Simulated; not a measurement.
**Random wurtzite alloy of AlN and GaN: what relaxation changes, and what the functional changes**

Question: how much do forces, bonds and gap change on relaxation, and how much more on changing the functional?

Main program and level: unnamed code; Kohn-Sham DFT, PBE, PAW set soft_1, plane waves; other functionals as single points.

## (1) The structure

The cell holds 72 atoms: 30 Al, 36 N and 6 Ga. Its edges and angles: a = 9.374 Å, b = 9.374 Å, c = 10.032 Å, α = 90.0°, β = 90.0°, γ = 120.0°. Wurtzite AlN, 3 x 3 x 2 conventional cells, 6 of 36 Al sites given to Ga at random (x = 0.167), lattice by Vegard's rule (a = 3.125 A, c = 5.016 A); not relaxed, displaced by a Gaussian of 0.02 A.

## (2) Running it

The script builds the cell with ASE, from fixed seeds where it draws at random, so the run can be repeated from this text alone. The cell is 8.1 Å or more across in its periodic directions, and the Γ point alone is taken as a first sampling. That is coarse for a crystal this narrow. Occupations are fixed because a gap is expected. The PAW files are read from a folder beside the script (unnamed code's set soft_1), and the density starts from superposed atoms. These files were made with PBE and serve the other functionals as an approximation. No cutoff is typed, so the potentials' recommended one is used (420 eV, 500 eV under r2SCAN). Relaxations have a force tolerance of 0.05 eV/Å and at most 150 steps, at fixed cell. Other functionals then run as single points, where residual forces and pressure hint at how far their own minimum lies, scaled by the stiffness.

The input, study.py:

```python
import time
import numpy as np
from ase.build import bulk
from ase.neighborlist import neighbor_list
import dft as az

u = bulk('AlN', 'wurtzite', a=3.1248, c=5.0158, u=0.3812)
atoms = u.repeat([3, 3, 2])
rng = np.random.default_rng(2550)
sites = rng.permutation([a.index for a in atoms if a.symbol == 'Al'])
new = ['Ga'] * 6
for k, e in zip(sites, new): atoms[k].symbol = e
atoms.rattle(0.02, seed=2550)
atoms.wrap()
bond_cut = {('N', 'Al'): 2.33, ('N', 'Ga'): 2.33}  # longest bond (A)
print(atoms.get_chemical_formula(), "-", len(atoms), "atoms; cell", atoms.cell.cellpar().round(3))

def setup(atoms):
    return (
        az.Crystal.from_ase(atoms)
        .calculation()
        .functional("pbe")
        .pseudopotentials("paw", paw={"folder": "./paw"}, xc_functional="pbe")
        .kpoints(1, 1, 1)
        .occupations("fixed")
    )

def relaxed(atoms):
    steps = []
    calc = setup(atoms).relax(force_tolerance=0.05, max_steps=150).forces()
    keep = lambda event: steps.append(event["data"]) if event["event"] == "relax_step" and event["data"].get("accepted", True) else None
    try:
        az.Session.from_yaml(calc.to_yaml()).plan(threads=4).execute(on_event=keep)
    except az.NonConvergedError as error:
        print("relaxation stopped at the step limit:", str(error).split(". ")[0])
    final = atoms.copy()
    final.set_cell(steps[-1].get("cell_ang", atoms.cell))
    final.positions = steps[-1]["positions_ang"]
    print(f"{len(steps)} steps, energy change {steps[-1]['lagrangian_ev'] - steps[0]['lagrangian_ev']:+.3f} eV, largest force component {steps[-1]['allowed_force_max_ev_ang']:.3f} eV/A", flush=True)
    return final

def gap_of(report):
    e = np.concatenate(report["eigenvalues_ev"]); f = np.concatenate(report["occupations"])
    f = f / f.max()  # a half-filled level counts on both sides, so the gap is then zero
    return e[f > 0.3].max(), e[f < 0.7].min()

free = atoms.copy()
free.set_constraint()
before = setup(free).forces().band_table().stress().run(threads=4).report
start = time.time()
final = relaxed(atoms)
final.set_constraint()
print(f"relaxation took {time.time() - start:.0f} s; cell now", final.cell.cellpar().round(3))
after = setup(final).forces().band_table().stress().run(threads=4).report
print("              F (eV/atom)  largest force  gap (eV)  P (GPa)")
for name, r in (("as built", before), ("relaxed", after)):
    homo, lumo = gap_of(r)
    print(f"{name:12s} {r['free_energy_ev'] / len(atoms):12.5f} {np.linalg.norm(r['forces_ev_ang'], axis=1).max():14.3f} {max(lumo - homo, 0):9.3f} {np.trace(r['stress_gpa']) / 3:8.2f}")

def bonds(a):
    i, j, d = neighbor_list("ijd", a, bond_cut)
    pair = np.array(["-".join(sorted(p)) for p in zip(np.array(a.symbols)[i], np.array(a.symbols)[j])])
    return {str(p): (int((pair == p).sum() // 2), round(float(d[pair == p].mean()), 3), round(float(d[pair == p].std()), 3)) for p in sorted(set(pair))}

print("bonds as built (count, mean, spread):", bonds(atoms))
print("bonds relaxed:                       ", bonds(final))
print("other functionals on the relaxed geometry")
print("    functional  rms force (eV/A)  gap (eV)  P (GPa)  time (s)")
for xc, vdw in [("lda", None), ("r2scan", None), ("pbesol", None), ("hse06", None)]:
    start = time.time()
    try:
        r = setup(final).functional(xc, dispersion=vdw or 'none').forces().band_table().stress().run(threads=4).report
    except az.DftError as error:
        print(xc, 'failed:', str(error)[:110])
        continue
    homo, lumo = gap_of(r)
    print(f"{xc + ('+' + vdw if vdw else ''):>14s} {np.sqrt(np.mean(np.square(r['forces_ev_ang']))):17.3f} {max(lumo - homo, 0):9.3f} {np.trace(r['stress_gpa']) / 3:8.2f} {time.time() - start:9.1f}", flush=True)
```

Command:

```sh
$ python study.py
```

Output:

```text
Al30Ga6N36 - 72 atoms; cell [  9.374   9.374  10.032  90.     90.    120.   ]
DeckWarning: basis.ecutwfc = 420 eV, auto-derived from the records' recommended cutoffs: set by Al (normal level)
4 steps, energy change -1.837 eV, largest force component 0.006 eV/A
relaxation took 9 s; cell now [  9.374   9.374  10.032  90.     90.    120.   ]
              F (eV/atom)  largest force  gap (eV)  P (GPa)
as built       -732.35329          2.771     3.692     4.87
relaxed        -732.37880          0.006     3.700     4.15
bonds as built (count, mean, spread): {'Al-N': (120, 1.904, 0.029), 'Ga-N': (24, 1.899, 0.03)}
bonds relaxed:                        {'Al-N': (120, 1.894, 0.01), 'Ga-N': (24, 1.95, 0.007)}
other functionals on the relaxed geometry
    functional  rms force (eV/A)  gap (eV)  P (GPa)  time (s)
           lda             0.055     3.710    -4.74       3.1
DeckWarning: basis.ecutwfc = 500 eV, auto-derived from the records' recommended cutoffs: set by Al (their level for a meta-GGA)
        r2scan             0.026     4.275    -0.72      13.9
        pbesol             0.041     3.624     0.23       3.4
DeckWarning: output.stress: scf.convergence.dr2_threshold = 1e-7 eV (the SCF's general default) is looser than the 1.6e-9 eV advised for a printed stress (1e-10 eV for each atom of the cell: 72, of which 16 are counted) [...]
DeckWarning: output.stress: scf.exx.energy_threshold = 1e-6 eV is looser than the 1.6e-7 eV advised for a stress under a hybrid functional (1e-8 eV for each atom of the cell: 72, of which 16 are counted) [...]
         hse06             0.029     5.076    -1.23      70.4
```

It took 1.8 min on 4 threads of Intel Xeon Platinum 8488C (Sapphire Rapids), shared host; peak memory 2.4 GiB; 6.3 min of CPU time.

## (3) What the run shows

The atoms that moved most (Å):

| atom | dx | dy | dz | length |
| --- | --- | --- | --- | --- |
| N10 | 0.034 | -0.019 | -0.106 | 0.113 |
| N52 | -0.062 | -0.010 | -0.086 | 0.107 |
| N24 | -0.024 | 0.076 | 0.068 | 0.105 |
| N54 | -0.002 | 0.080 | 0.056 | 0.098 |
| N22 | 0.042 | 0.068 | 0.042 | 0.090 |
| N66 | 0.040 | -0.014 | -0.075 | 0.086 |
| N20 | -0.048 | 0.022 | -0.066 | 0.085 |
| N14 | 0.001 | -0.020 | -0.073 | 0.076 |

These labels count atoms from 1, where the script counts from 0.

## (4) What came out

```
energy gained by relaxing              : 25.5 meV/atom
largest force                          : 2.8 → 0.0061 eV/Å
gap on the mesh                        : 3.69 → 3.70 eV
pressure                               : 4.87 → 4.15 GPa
residual force on the relaxed geometry : 0.026 eV/Å (r2SCAN) to 0.055 eV/Å (LDA)
gap under the other functionals        : 3.62 eV (PBEsol) to 5.08 eV (HSE06)
pressure under the other functionals   : -4.7 GPa (LDA) to 0.2 GPa (PBEsol), against 4.1 GPa for the relaxing one
```

**Reading.** Relaxing lowers the energy by 25.5 meV/atom over 4 accepted steps, the start counted, which includes undoing the random displacements of the start. Mean bond lengths within the typed cutoffs (spread in brackets): Al-N 1.904 (0.029) → 1.894 (0.010) Å; Ga-N 1.899 (0.030) → 1.950 (0.007) Å. Relaxing leaves the gap within 0.03 eV of its first value. On that geometry LDA leaves the largest residual forces, 0.055 eV/Å r.m.s. against 0.0020 for the functional that relaxed it. The other functionals move the gap by up to 1.4 eV, against 0.0075 eV for the relaxation. Part of the relaxation's effect on the gap and on the spread of bonds only undoes the random displacements. Unless the band edges fold onto the sampled k-points, the gap at this level is narrower than the printed one, by up to an eV in wide bands, and a small gap may close. Local and semilocal functionals put gaps too low. The files' partial waves and projectors were made with PBE, which enters the differences between functionals, as does r2SCAN's higher cutoff. The hybrid runs on one k-point, and its convergence with cell size wasn't tested, so its results are rough. The k-sampling is coarse for a crystal this narrow and wasn't tested: pressures can be off by a GPa or more, gaps can be off by tenths of an eV or more and small forces by their own size; differences on the same mesh are the more reliable part, a hybrid's apart. Notices that the program raised in these runs, those on memory apart: stress exchange threshold loose and stress SCF threshold loose.

[Logs are printed without paths, hosts, clocks, repeated set-up lines and the standing remarks that a program may print on its own settings, such as how far it seeks lower states.]

[Hosts, paths, dates, database ids (printed as entryN), source tags and the programs' standing remarks are cut or masked in the printed files.]

[Scripts of this kind were picked in part by their result: those with far moves, changed bonds, near-zero gaps or large misses at database cells are mostly left out.]
